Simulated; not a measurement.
# Ge_C-Bi_Si (0) in a 54-atom cell of SiC (F-43m), part 2 of 2

Wanted: the geometry of Ge_C-Bi_Si at charge 0 in SiC (F-43m), and the states that it brings. We take a cell of 54 host atoms with 1 C and 1 Si taken out and 1 Ge and 1 Bi put in.

Plane-wave PAW DFT, r2SCAN; relaxation and single points of a defect supercell.

So far: Set-up; Relaxation, r2SCAN.

## Step 3: Single point on the relaxed structure

Level of this step: plane-wave PAW DFT, r2SCAN; single point of a neutral defect supercell on the structure relaxed with r2SCAN; PAW set soft_1.

This run also reports how far each state near the gap is spread, and the spin density at the nuclei.

q0_M1.point/input.yaml

```yaml
crystal:
  checkpoint: "../q0_M1.relax.run"
  host: checkpoint
basis:
  ecutwfc: 500
  xc_grid: 2
hamiltonian:
  xc: r2scan
  pseudopotentials: { kind: paw, paw: { folder: soft_1 } }
kpoints:
  mp_grid: { grid: [2, 2, 2], shift: [0.5, 0.5, 0.5] }
magnetization:
  spin_polarized: true
  initial_magnetization: 1
  spin_locking: { lock_magnetization: hard }
scf:
  occupations: { method: fixed }
  max_iter: 80
output:
  forces: true
  eigenvalues: true
  charged_corrections:
    epsilon: 7.06
    static_epsilon: 10.43
    defect_position: [0.375, 0.375, 0.541667]
  eigenstates: { localisation: true }
  populations: true
  efg: {}
checkpoint:
  read: "../q0_M1.relax.run"
  write: "../q0_M1.point.run"
  compress: false
  write_wavefunctions: false
  write_every: 100000
```

On the command line:

```bash
$ dft run input.yaml --threads 4 --pin off --max-ram 7536MiB --backend cpu --events-out ev --progress --plain --runs-dir out
```

Numbers of over 12 decimals in the logs are rounded to 6 here.

Output:

```text
[...]
crystal.checkpoint: the structure is that of <dir>, a `relax` run, at its step 7: its result, under r2scan at a charge of 0 e; 54 atoms read, 0 with a starting moment; crystal.structure_sha256 for this input is
Bi: output.efg is read without spin–orbit coupling, which moves field gradients at and beside such atoms by some per cent and up to a factor of two; PAW files take it under magnetization.noncollinear and magnetization.spin_orbit
[...]
Crystal: 54 atoms, lattice volume = 558.142 Å³
Basis set: ecut = 500 eV, 14163 PW (Γ), exchange–correlation on 144×144×144 points (8 copies of the dense FFT grid, shifted against one another)
Bands: 173, of which v1, the nominal top of the filled ones, is band 119 counted from 1 (118 counted from 0)
Symmetry: 1 space group operations
[...]
k-points: 4 of 8 (time reversal used)
[...]
Stability of the state it starts from, as read at its close in the collinear treatment: not read, because the mixer in use, unlike msr1, does not test its closes by its own steps (another_mixer); its run was given moments
Starting moments: Σ|m| = 1 μB on 54 of 54 sites; this step starts from the density that it was given
[...]
SCF iter   1: F=—  HF=-39879.188703 eV  |F-HF|=—  |Δ(HF+E_count)|=         —  Δρ=5.37e-7 (↑5.37e-7 ↓5.30e-7)  dr2=4.93e-9  dr2_τ=1.39e-11  dr2_m=3.12e-12  M=1.000 μB ∫|m|=1.047 μB  β_m=1.20  ethr=6.59e-12  ⟨swp⟩=3.1  Hψ=3255  notcnv=0
[...]
SCF iter   2: F=-39879.188703 eV  HF=-39879.188703 eV  |F-HF|=1.76e-9  |Δ(HF+E_count)|=   1.34e-9  Δρ=4.20e-7 (↑4.20e-7 ↓4.09e-7)  dr2=3.03e-9  dr2_τ=8.34e-12  dr2_m=5.76e-13  M=1.000 μB ∫|m|=1.047 μB  ethr=2.08e-12  ⟨swp⟩=2.0  Hψ=2364  notcnv=0
SCF 1 converged in 2 iterations: F = -39879.188703 eV  dr2 = 3.03e-9
[...]
this state was not tested for a lower state beside it, because the mixer in use, unlike msr1, does not test its closes by its own steps (another_mixer; see scf.mixing.algorithm and scf.lower_state_search)
SCF converged after 2 iterations
Magnetization: 1.0000 μB (119.0000 up, 118.0000 down)
Absolute magnetization: 1.0487 μB (∫|ρ↑−ρ↓|, with the PAW one-centre terms)
[...]
Per-site moments (μB) at R_I (Å): [(0.0040663, 0.777639), (0.00376796, 0.778619), (0.00456167, 0.761774), [... 51 left out ...]
Free energy (F): -39879.188703 eV
[...]
Internal energy: -39879.188703 eV  (E = F + TS)
E sigma→0 (E₀):  -39879.188703 eV
Fermi energy:    12.412650 (↑ 12.537197, ↓ 10.869575) eV
[...]
--- Forces (eV/Å), atoms counted from 1 ---
  atom   1  Si    -0.00029254    -0.00134360     0.00300663
  atom   2  C     -0.00225831    -0.00312978     0.00694875
  [... 9 atoms left out ...]
  atom  12  C      0.00554401     0.00315058    -0.01300923
  [... 3 atoms left out ...]
  atom  16  C      0.00642055    -0.00544819    -0.00920830
  [... 7 atoms left out ...]
  atom  24  C      0.00287460     0.00834435    -0.01428172
  [... 2 atoms left out ...]
  atom  27  Si     0.01603868     0.01377570     0.00110094
  atom  28  Ge    -0.00660531    -0.00557751     0.01327138
  atom  29  Bi     0.00665840     0.00633359     0.00946281
  atom  30  C     -0.01037572    -0.01080995    -0.00328610
  [... 2 atoms left out ...]
  atom  33  Si     0.00757448    -0.00673199     0.00565184
  atom  34  C      0.00325452     0.00173481    -0.00529630
  [... 10 atoms left out ...]
  atom  45  Si    -0.00475515     0.00524803     0.00458228
  [... 9 atoms left out ...]
  max |Σ_I F_I| component: 3.82e-3 eV/Å
--- PAW observables at the nuclei: V_zz in 10²¹ V/m², potentials from the cell's mean, atoms counted from 1 ---
  [... 22 lines on atoms farther from the defect left out ...]
  atom  12  C  V_zz =    +2.399182   η = 0.2255   by run symmetry: allowed
            electrostatic potential = -419.497631 V   contact ρ = 866.498085 e/Å³   contact ρ_s (e/Å³): all electrons +0.122544, valence +0.117597
  [... 6 lines on atoms farther from the defect left out ...]
  atom  16  C  V_zz =    -0.900655   η = 0.6430   by run symmetry: allowed
[...]
atom  24  C  V_zz =    +2.398898   η = 0.2256   by run symmetry: allowed
[...]
atom  27  Si V_zz =    -0.593658   η = 0.8565   by run symmetry: allowed
[...]
atom  28  Ge V_zz =   +25.789212   η = 0.0074   by run symmetry: allowed
[...]
atom  29  Bi V_zz =   -48.269047   η = 0.0196   by run symmetry: allowed
[...]
atom  30  C  V_zz =    +2.511437   η = 0.1793   by run symmetry: allowed
[...]
atom  33  Si V_zz =    -0.698798   η = 0.4611   by run symmetry: allowed
[...]
atom  34  C  V_zz =    -0.815285   η = 0.7836   by run symmetry: allowed
[...]
atom  45  Si V_zz =    -0.697756   η = 0.4628   by run symmetry: allowed
[...]
--- Band table (eV; the first three rows and the last of 8) ---
[...]
[... further k-points left out ...]
--- Löwdin populations: 54 sites ---
  site symbol       q [e]    m [muB]
     0     Si      2.9555     0.0217
     1      C      4.9823     0.0094
  [... 9 atoms left out ...]
    11      C      4.9642     0.0102
  [... 3 atoms left out ...]
    15      C      4.9807     0.0038
  [... 7 atoms left out ...]
    23      C      4.9642     0.0102
  [... 2 atoms left out ...]
    26     Si      3.1299     0.0440
    27     Ge     14.2745     0.0162
    28     Bi     13.7977     0.0119
    29      C      4.9615     0.0120
  [... 2 atoms left out ...]
    32     Si      3.1273     0.0307
    33      C      4.9821     0.0090
  [... 10 atoms left out ...]
    44     Si      3.1273     0.0307
  [... 9 atoms left out ...]
  spilling = 0.010123 (of n_electrons = 237.000000)
```

Run time: 51 s. Hardware: 4 threads of Arm Neoverse V2, shared host; peak memory 2.9 GiB.

States next to the filling edge at the first k-point, on the run's own zero (eigenstates.tsv). The participation number counts the atoms that a state is spread over, of 54; bands count from 0.

```tsv
spin	band	energy (eV)	occupation	participation	largest share on	share
down	112	9.341	1.00	29.1	C54	0.08
down	113	9.721	1.00	31.8	C14	0.06
down	114	9.736	1.00	30.4	C4	0.05
down	115	10.244	1.00	11.3	Ge28	0.21
down	116	10.773	1.00	12.9	Ge28	0.19
down	117	10.870	1.00	11.5	Ge28	0.17
down	118	12.742	0.00	45.7	Si27	0.05
down	119	12.911	0.00	47.4	Si3	0.04
down	120	12.934	0.00	48.6	Bi29	0.03
down	121	13.435	0.00	37.6	Bi29	0.08
down	122	13.689	0.00	49.6	Si51	0.04
up	113	9.711	1.00	31.7	C14	0.06
up	114	9.725	1.00	30.4	C4	0.05
up	115	10.216	1.00	11.5	Ge28	0.20
up	116	10.757	1.00	13.1	Ge28	0.19
up	117	10.854	1.00	11.6	Ge28	0.17
up	118	12.537	1.00	42.6	Si27	0.06
up	119	12.799	0.00	46.6	Si3	0.04
up	120	12.834	0.00	49.1	Bi29	0.03
up	121	13.325	0.00	40.1	Bi29	0.07
up	122	13.587	0.00	49.6	Si51	0.04
up	123	13.671	0.00	46.1	Si35	0.04
```

Valence electrons by atom (Löwdin), nearest atoms first, with the excess over far atoms of the same element, which can also hold differences between inequivalent host sites (the log counts sites from 0):

```tsv
atom	distance from the centre (Å)	electrons	excess
Bi29	1.05	13.798	-
Ge28	1.31	14.274	-
C12	2.60	4.964	-0.016
C24	2.61	4.964	-0.016
C30	2.62	4.962	-0.019
Si33	2.66	3.127	0.180
Si45	2.67	3.127	0.180
Si27	2.69	3.130	0.182
```

The atoms' spheres hold 0.19 of the 1 μB, none over 0.01 μB.

Isotropic hyperfine couplings from the contact spin densities (Fermi contact term with core polarisation, no dipolar part), the largest:

```tsv
atom	isotope	distance from the centre (Å)	contact spin density (e/Å³)	A (MHz)
Ge28	73Ge	1.31	1.48	-34.4
C50	13C	4.95	0.177	29.5
C38	13C	4.96	0.177	29.4
C14	13C	4.95	0.176	29.4
Bi29	209Bi	1.05	0.269	29.2
C10	13C	3.28	0.161	26.8
C22	13C	3.28	0.160	26.7
C30	13C	2.62	0.156	26.0
C2	13C	4.45	0.152	25.3
C46	13C	3.28	0.147	24.6
```

## Step 4: Summary of results

| Item | Value |
| --- | --- |
| charge | 0 |
| total moment | 1.00 μB, locked in the input |
| energy gained in the first finished relaxation of this state as set up | 13.54 eV, from the randomly displaced start |
| largest displacement from the ideal sites | 0.36 Å |
| atoms nearest to the centre | Bi 1.05, Ge 1.31, C 2.60, C 2.61, C 2.62, Si 2.66, Si 2.67, Si 2.69 Å |
| states at the filling edge | highest filled above lowest empty |

In words: At charge 0 the cell relaxes by 13.54 eV from its start (a figure that depends in part on that start) in its first finished relaxation; after the last one (r2SCAN) atoms stand up to 0.36 Å from the ideal sites. The energy fell by 13.537 eV from the randomly displaced start; against the sites as typed, Ge28 ends farthest off, by 0.36 Å, once the mean shift is taken out. Under r2SCAN at a 2×2×2 shifted mesh, the highest filled level lies above the lowest empty one, over k-points or spin channels, which fixed occupations don't describe. Under r2SCAN the spin or a carrier reads as spread out; as far as it is, those hyperfine couplings shrink as the cell grows and aren't those of a centre alone. Limits: r2SCAN makes the gap too small and tends to spread out bound carriers; spin–orbit coupling, which can matter with heavy atoms, is left out.

[Logs are printed without paths, hosts, clocks, repeated set-up lines and the standing remarks that a program may print on its own settings, such as how far it seeks lower states.]

[Hosts, paths, dates, database ids (printed as entryN), source tags and the programs' standing remarks are cut or masked in the printed files.]

[A defect's name tells the site on which it was built; relaxed atoms can leave that site.]

[For some hosts the program warned that the k-mesh of the response run may be too coarse for force constants and the static dielectric constant; such warnings are not shown here.]
